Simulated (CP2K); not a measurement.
# Inner-shell spectrum of thiophenol

Aim: the absorption lines of gas-phase thiophenol (C K edge), atom by atom, and how they depend on functional, basis and the core-level correction.

Program: CP2K 2026.2. Level of theory: linear-response TDDFT with core-valence separation, all-electron GAPW. Results are calculated unless marked as measured.

Report form: the programs' logs are mostly left out.

## 1. Set-up

Bond lengths: S1–C2 1.779 Å, C2–C3 1.398 Å, C3–C4 1.397 Å, C4–C5 1.394 Å, C5–C6 1.394 Å, C2–C7 1.398 Å, C6–C7 1.397 Å, S1–H8 1.341 Å, C3–H9 1.088 Å, C4–H10 1.087 Å, C5–H11 1.087 Å, C6–H12 1.087 Å, C7–H13 1.087 Å. Angles: S1–C2–C3 119.8°, S1–C2–C7 120.7°, C3–C2–C7 119.5°, C2–S1–H8 96.6°, C2–C3–C4 120.3°, C2–C3–H9 120.5°, C4–C3–H9 119.3°, C3–C4–C5 120.0°, C3–C4–H10 119.9°, C5–C4–H10 120.1°, C4–C5–C6 119.9°, C4–C5–H11 120.0°, C6–C5–H11 120.0°, C5–C6–C7 120.1°.

## 2. Relaxing the start structure

The start structure is a rough guess, built from the bonding pattern.

Input file run.inp:

```
&GLOBAL
  PROJECT mol
  RUN_TYPE GEO_OPT
  PRINT_LEVEL LOW
  PREFERRED_DIAG_LIBRARY SCALAPACK
&END GLOBAL
&MOTION
  &GEO_OPT
    OPTIMIZER BFGS
    MAX_ITER 60
    MAX_FORCE 6.0E-4
    MAX_DR 6.0E-3
    RMS_DR 3.0E-3
  &END GEO_OPT
&END MOTION
&FORCE_EVAL
  &DFT
    BASIS_SET_FILE_NAME BASIS_MOLOPT_UZH
    POTENTIAL_FILE_NAME POTENTIAL_UZH
    CHARGE 0
    &MGRID
      CUTOFF 320
      REL_CUTOFF 40
    &END MGRID
    &SCF
      EPS_SCF 1.0E-6
      MAX_SCF 60
    &END SCF
    &XC
      &XC_FUNCTIONAL PBE
      &END XC_FUNCTIONAL
    &END XC
  &END DFT
  &SUBSYS
    &CELL
      ABC 13 13 13
      PERIODIC XYZ
    &END CELL
    &TOPOLOGY
      &CENTER_COORDINATES
      &END CENTER_COORDINATES
    &END TOPOLOGY
    &COORD
      S     2.771500   -0.277400   -0.708600
      C     1.043200   -0.139900   -0.308800
      C     0.207500   -1.251200   -0.449500
      C    -1.151800   -1.152700   -0.144500
      C    -1.681400    0.058500    0.298000
      C    -0.853600    1.172000    0.433400
      C     0.506100    1.074200    0.128800
      H     3.219600    0.530900    0.262700
      H     0.607200   -2.201200   -0.796500
      H    -1.796400   -2.021000   -0.254400
      H    -2.739800    0.135200    0.533900
      H    -1.267200    2.118100    0.773200
      H     1.135100    1.954600    0.232100
    &END COORD
    &KIND S
      BASIS_SET TZV2P-MOLOPT-PBE-GTH-q6
      POTENTIAL GTH-PBE-q6
    &END KIND
    &KIND C
      BASIS_SET TZV2P-MOLOPT-PBE-GTH-q4
      POTENTIAL GTH-PBE-q4
    &END KIND
    &KIND H
      BASIS_SET TZV2P-MOLOPT-PBE-GTH-q1
      POTENTIAL GTH-PBE-q1
    &END KIND
  &END SUBSYS
&END FORCE_EVAL
```

Run with:

```sh
$ OMP_NUM_THREADS=2 cp2k.psmp -i run.inp -o run.out
```

It took 7.4 min on 2 threads of Arm Neoverse V1, shared host; peak memory 1.2 GiB; 13 min of CPU time.

The optimisation converged. Bond lengths (Å): S1–C2 1.771, C2–C3 1.405, C2–C7 1.404, C3–C4 1.396, C4–C5 1.398, C5–C6 1.398, C6–C7 1.397, S–H 1.350, C–H 1.089.

## 3. C K edge, PBEh(45%), aug-cc-pVDZ

One atom of each bonding pattern is excited: C2 (bonded to 2 C and S), C3 (bonded to 2 C and H), C4 (bonded to 2 C and H) and C5 (bonded to 2 C and H). In this conformer some atoms with the same bonds differ in their surroundings; their lines aren't computed.

Input file run.inp:

```
&GLOBAL
  PROJECT mol
  RUN_TYPE ENERGY
  PRINT_LEVEL LOW
  PREFERRED_DIAG_LIBRARY SCALAPACK
&END GLOBAL
&FORCE_EVAL
  &DFT
    BASIS_SET_FILE_NAME EMSL_BASIS_SETS
    POTENTIAL_FILE_NAME POTENTIAL
    AUTO_BASIS RI_XAS MEDIUM
    CHARGE 0
    &MGRID
      CUTOFF 300
      REL_CUTOFF 50
      NGRIDS 5
    &END MGRID
    &QS
      METHOD GAPW
    &END QS
    &POISSON
      PERIODIC NONE
      PSOLVER WAVELET
    &END POISSON
    &SCF
      SCF_GUESS ATOMIC
      EPS_SCF 1.0E-07
      MAX_SCF 60
    &END SCF
    &XC
      &XC_FUNCTIONAL
        &HYB_GGA_XC_PBEH
          _BETA 0.45
        &END HYB_GGA_XC_PBEH
      &END XC_FUNCTIONAL
      &HF
        FRACTION 0.45
        &MEMORY
          MAX_MEMORY 6000
        &END MEMORY
      &END HF
    &END XC
    &XAS_TDP
      &DONOR_STATES
        DEFINE_EXCITED BY_INDEX
        ATOM_LIST 2 3 4 5
        STATE_TYPES 1s 1s 1s 1s
        N_SEARCH 11
        LOCALIZE
      &END DONOR_STATES
      TAMM_DANCOFF T
      N_EXCITED 30
      GRID C 150 200
      &KERNEL
        RI_REGION 3
        &XC_FUNCTIONAL
          &HYB_GGA_XC_PBEH
            _BETA 0.45
          &END HYB_GGA_XC_PBEH
        &END XC_FUNCTIONAL
        &EXACT_EXCHANGE
          FRACTION 0.45
        &END EXACT_EXCHANGE
      &END KERNEL
    &END XAS_TDP
    &LOCALIZE
    &END LOCALIZE
  &END DFT
  &SUBSYS
    &CELL
      ABC 14 14 14
      PERIODIC NONE
    &END CELL
    &TOPOLOGY
      &CENTER_COORDINATES
      &END CENTER_COORDINATES
    &END TOPOLOGY
    &COORD
      S     2.793349   -0.401207   -0.506825
      C     1.064117   -0.173890   -0.200093
      C     0.213205   -1.267052   -0.436955
      C    -1.158775   -1.147770   -0.210516
      C    -1.702067    0.055692    0.248933
      C    -0.855406    1.143815    0.480152
      C     0.519788    1.035478    0.260403
      H     3.176630    0.841651   -0.145001
      H     0.626208   -2.209631   -0.797294
      H    -1.806553   -2.004624   -0.396844
      H    -2.773642    0.145622    0.422136
      H    -1.264726    2.089798    0.835447
      H     1.167873    1.892119    0.446458
    &END COORD
    &KIND S
      BASIS_SET aug-cc-pVDZ
      POTENTIAL ALL
    &END KIND
    &KIND C
      BASIS_SET aug-cc-pVDZ
      POTENTIAL ALL
    &END KIND
    &KIND H
      BASIS_SET aug-cc-pVDZ
      POTENTIAL ALL
    &END KIND
  &END SUBSYS
&END FORCE_EVAL
```

Run time: 2.3 min. Hardware: 2 threads; peak memory 2.8 GiB.

219 basis functions. The leading line of an atom is its first one with 35 % of the strongest within 2.5 eV of its lowest line over the strength cut. The first lines with a strength over 0.0015, states within 0.01 eV together:

| atom | energy (eV) | states | strength, one atom |
| --- | --- | --- | --- |
| C2 (bonded to 2 C and S) | 282.35 | 1 | 0.0560 |
|  | 284.35 | 1 | 0.0339 |
|  | 285.64 | 1 | 0.0041 |
|  | 286.86 | 1 | 0.0015 |
|  | 287.74 | 1 | 0.0038 |
|  | 287.97 | 1 | 0.0020 |
|  | 288.84 | 1 | 0.0087 |
| C3 (bonded to 2 C and H) | 281.49 | 1 | 0.0498 |
|  | 284.21 | 1 | 0.0111 |
|  | 285.13 | 1 | 0.0016 |
|  | 285.32 | 1 | 0.0023 |
|  | 286.16 | 1 | 0.0034 |
|  | 286.91 | 1 | 0.0026 |
|  | 286.99 | 1 | 0.0045 |
| C4 (bonded to 2 C and H) | 281.40 | 1 | 0.0530 |
|  | 284.32 | 1 | 0.0106 |
|  | 285.25 | 1 | 0.0017 |
|  | 286.08 | 2 | 0.0051 |
|  | 286.29 | 1 | 0.0018 |
|  | 287.00 | 1 | 0.0017 |
|  | 287.20 | 1 | 0.0052 |
| C5 (bonded to 2 C and H) | 281.47 | 1 | 0.0510 |
|  | 284.18 | 1 | 0.0098 |
|  | 285.12 | 1 | 0.0020 |
|  | 285.99 | 1 | 0.0025 |
|  | 286.18 | 1 | 0.0019 |
|  | 286.74 | 1 | 0.0045 |
|  | 286.76 | 1 | 0.0060 |

On this uncorrected scale the thresholds (GW2X ionisation energy less its shift, from the run below) lie at C2 287.3, C3 286.3, C4 286.3 and C5 286.1 eV; lines above them are discretised continuum.

Broadened with Gaussians of full width 0.5 eV, alike atoms added (oscillator strength per eV; rows of zeros left out):

| E (eV) | sum | C2 | C3 | C4 |
| --- | --- | --- | --- | --- |
| 280.75 | 0.001 | 0.000 | 0.000 | 0.001 |
| 281.00 | 0.033 | 0.000 | 0.007 | 0.017 |
| 281.25 | 0.185 | 0.000 | 0.051 | 0.078 |
| 281.50 | 0.277 | 0.000 | 0.093 | 0.089 |
| 281.75 | 0.110 | 0.002 | 0.043 | 0.025 |
| 282.00 | 0.038 | 0.027 | 0.005 | 0.002 |
| 282.25 | 0.095 | 0.094 | 0.000 | 0.000 |
| 282.50 | 0.082 | 0.082 | 0.000 | 0.000 |
| 282.75 | 0.018 | 0.018 | 0.000 | 0.000 |
| 283.00 | 0.001 | 0.001 | 0.000 | 0.000 |
| 283.75 | 0.006 | 0.001 | 0.002 | 0.001 |
| 284.00 | 0.048 | 0.016 | 0.013 | 0.006 |
| 284.25 | 0.114 | 0.057 | 0.021 | 0.019 |
| 284.50 | 0.078 | 0.050 | 0.008 | 0.014 |
| 284.75 | 0.017 | 0.011 | 0.002 | 0.003 |
| 285.00 | 0.010 | 0.001 | 0.004 | 0.002 |
| 285.25 | 0.017 | 0.001 | 0.008 | 0.004 |
| 285.50 | 0.018 | 0.006 | 0.005 | 0.003 |
| 285.75 | 0.022 | 0.007 | 0.003 | 0.006 |
| 286.00 | 0.032 | 0.002 | 0.008 | 0.014 |
| 286.25 | 0.028 | 0.000 | 0.009 | 0.012 |
| 286.50 | 0.020 | 0.001 | 0.004 | 0.004 |
| 286.75 | 0.037 | 0.003 | 0.008 | 0.003 |
| 287.00 | 0.046 | 0.003 | 0.015 | 0.011 |
| 287.25 | 0.036 | 0.002 | 0.013 | 0.015 |
| 287.50 | 0.033 | 0.005 | 0.017 | 0.010 |
| 287.75 | 0.050 | 0.010 | 0.021 | 0.016 |
| 288.00 | 0.053 | 0.008 | 0.014 | 0.020 |
| 288.25 | 0.049 | 0.004 | 0.009 | 0.016 |
| 288.50 | 0.042 | 0.006 | 0.007 | 0.013 |
| 288.75 | 0.041 | 0.021 | 0.004 | 0.011 |
| 289.00 | 0.045 | 0.025 | 0.005 | 0.006 |
| 289.25 | 0.042 | 0.014 | 0.007 | 0.007 |
| 289.50 | 0.037 | 0.007 | 0.004 | 0.011 |

## 4. GW2X correction, C K edge

Changed: GW2X switched on. The orbitals of the earlier run with this functional and basis are copied in, so most of the SCF is skipped.

run.inp, as its differences from that of step 3:

```diff
@@ -25,3 +25,3 @@
     &SCF
-      SCF_GUESS ATOMIC
+      SCF_GUESS RESTART
       EPS_SCF 1.0E-07
@@ -64,2 +64,4 @@
       &END KERNEL
+      &GW2X
+      &END GW2X
     &END XAS_TDP
```

Run time: 56 s. Hardware: 2 threads; peak memory 2.9 GiB.

The closing ENERGY line (-628.242 Ha) differs from the SCF total energy (-630.103 Ha); it is printed after the GW2X step and isn't used here.

Against PBEh(45%) in aug-cc-pVDZ, the leading lines move by +5.09 eV (C2, to 287.44), +5.60 eV (C3, to 287.09), +5.74 eV (C4, to 287.14) and +5.70 eV (C5, to 287.17).

| atom | GW2X shift (eV) | core ionisation energy (eV) | leading line (eV) | term value (eV) |
| --- | --- | --- | --- | --- |
| C2 | 5.09 | 292.38 | 287.44 | 4.94 |
| C3 | 5.61 | 291.89 | 287.09 | 4.80 |
| C4 | 5.75 | 292.04 | 287.14 | 4.90 |
| C5 | 5.70 | 291.85 | 287.17 | 4.68 |

## 5. Another functional, C K edge

Changed: functional from PBEh(45%) to PBEh(60%).

run.inp, as its differences from that of step 3:

```diff
@@ -32,3 +32,3 @@
         &HYB_GGA_XC_PBEH
-          _BETA 0.45
+          _BETA 0.60
         &END HYB_GGA_XC_PBEH
@@ -36,3 +36,3 @@
       &HF
-        FRACTION 0.45
+        FRACTION 0.6
         &MEMORY
@@ -57,3 +57,3 @@
           &HYB_GGA_XC_PBEH
-            _BETA 0.45
+            _BETA 0.60
           &END HYB_GGA_XC_PBEH
@@ -61,3 +61,3 @@
         &EXACT_EXCHANGE
-          FRACTION 0.45
+          FRACTION 0.6
         &END EXACT_EXCHANGE
```

It took 2.3 min on 2 threads; peak memory 2.8 GiB.

Against PBEh(45%) in aug-cc-pVDZ, the leading lines move by +3.99 eV (C2, to 286.34), +4.08 eV (C3, to 285.57), +4.01 eV (C4, to 285.41) and +4.05 eV (C5, to 285.52); the strength of C2's goes from 0.0560 to 0.0648. The next line of C2 over the strength cut lies 2.33 eV higher, against 2.00.

## 6. Another basis, C K edge

Changed: basis from aug-cc-pVDZ to 6-31G*.

run.inp, as its differences from that of step 3:

```diff
@@ -93,3 +93,3 @@
     &KIND S
-      BASIS_SET aug-cc-pVDZ
+      BASIS_SET 6-31G*
       POTENTIAL ALL
@@ -97,3 +97,3 @@
     &KIND C
-      BASIS_SET aug-cc-pVDZ
+      BASIS_SET 6-31G*
       POTENTIAL ALL
@@ -101,3 +101,3 @@
     &KIND H
-      BASIS_SET aug-cc-pVDZ
+      BASIS_SET 6-31G*
       POTENTIAL ALL
```

Elapsed: 55 s, on 2 threads; peak memory 1.6 GiB.

Against PBEh(45%) in aug-cc-pVDZ, the leading lines move by +0.09 eV (C2, to 282.44), +0.08 eV (C3, to 281.57), +0.07 eV (C4, to 281.47) and +0.05 eV (C5, to 281.52). The next line of C2 over the strength cut lies 1.86 eV higher, against 2.00.

| atom | energy (eV) | states | strength, one atom |
| --- | --- | --- | --- |
| C2 (bonded to 2 C and S) | 282.44 | 1 | 0.0553 |
|  | 284.30 | 1 | 0.0350 |
|  | 286.44 | 1 | 0.0079 |
|  | 289.21 | 1 | 0.0081 |
| C3 (bonded to 2 C and H) | 281.57 | 1 | 0.0498 |
|  | 284.68 | 1 | 0.0108 |
|  | 286.23 | 1 | 0.0102 |
|  | 287.01 | 1 | 0.0083 |
| C4 (bonded to 2 C and H) | 281.47 | 1 | 0.0523 |
|  | 285.38 | 1 | 0.0136 |
|  | 286.10 | 1 | 0.0118 |
|  | 287.38 | 1 | 0.0101 |
| C5 (bonded to 2 C and H) | 281.52 | 1 | 0.0504 |
|  | 285.37 | 1 | 0.0142 |
|  | 286.04 | 1 | 0.0136 |
|  | 287.44 | 1 | 0.0020 |

## 7. The C K edge level by level

| level | exact exchange (%) | C2 (eV) | C3 (eV) | C4 (eV) | C5 (eV) |
| --- | --- | --- | --- | --- | --- |
| PBEh(45%) | 45 | 282.35 | 281.49 | 281.40 | 281.47 |
| PBEh(60%) | 60 | 286.34 | 285.57 | 285.41 | 285.52 |
| PBEh(45%) + GW2X | 45 | 287.44 | 287.09 | 287.14 | 287.17 |

Leading lines.

## 8. Summary of results

```
C 1s ionisation energy, PBEh(45%) + GW2X  : C2 292.38, C3 291.89, C4 292.04 and C5 291.85 eV
C K edge, leading lines, PBEh(45%) + GW2X : C2 287.44 eV, C3 287.09 eV, C4 287.14 eV and C5 287.17 eV
```

**Reading.** At the C K edge the leading line of C2 moves from 282.4 eV (PBEh(45%)) to 286.3 eV (PBEh(60%)); with GW2X it lies at 287.4 eV (PBEh(45%)). At PBEh(45%) + GW2X the leading lines run from C3 (bonded to 2 C and H) to C2 (bonded to 2 C and S) over 0.35 eV. Lines are vertical, at one geometry, with no vibrational structure. GW2X ionisation energies and lines can be off by 1 to 2 eV either way, and a good line position may hide errors that cancel. Atoms with the same bonds but other surroundings in this conformer are left out. These values hold no scalar relativity, about 0.1 eV for C 1s. Rydberg lines, and the discretised continuum above threshold, depend on the basis and the box.

[Logs are printed without paths, hosts, clocks, repeated set-up lines and the standing remarks that a program may print on its own settings, such as how far it seeks lower states.]

[Hosts, paths, dates, database ids (printed as entryN), source tags and the programs' standing remarks are cut or masked in the printed files.]
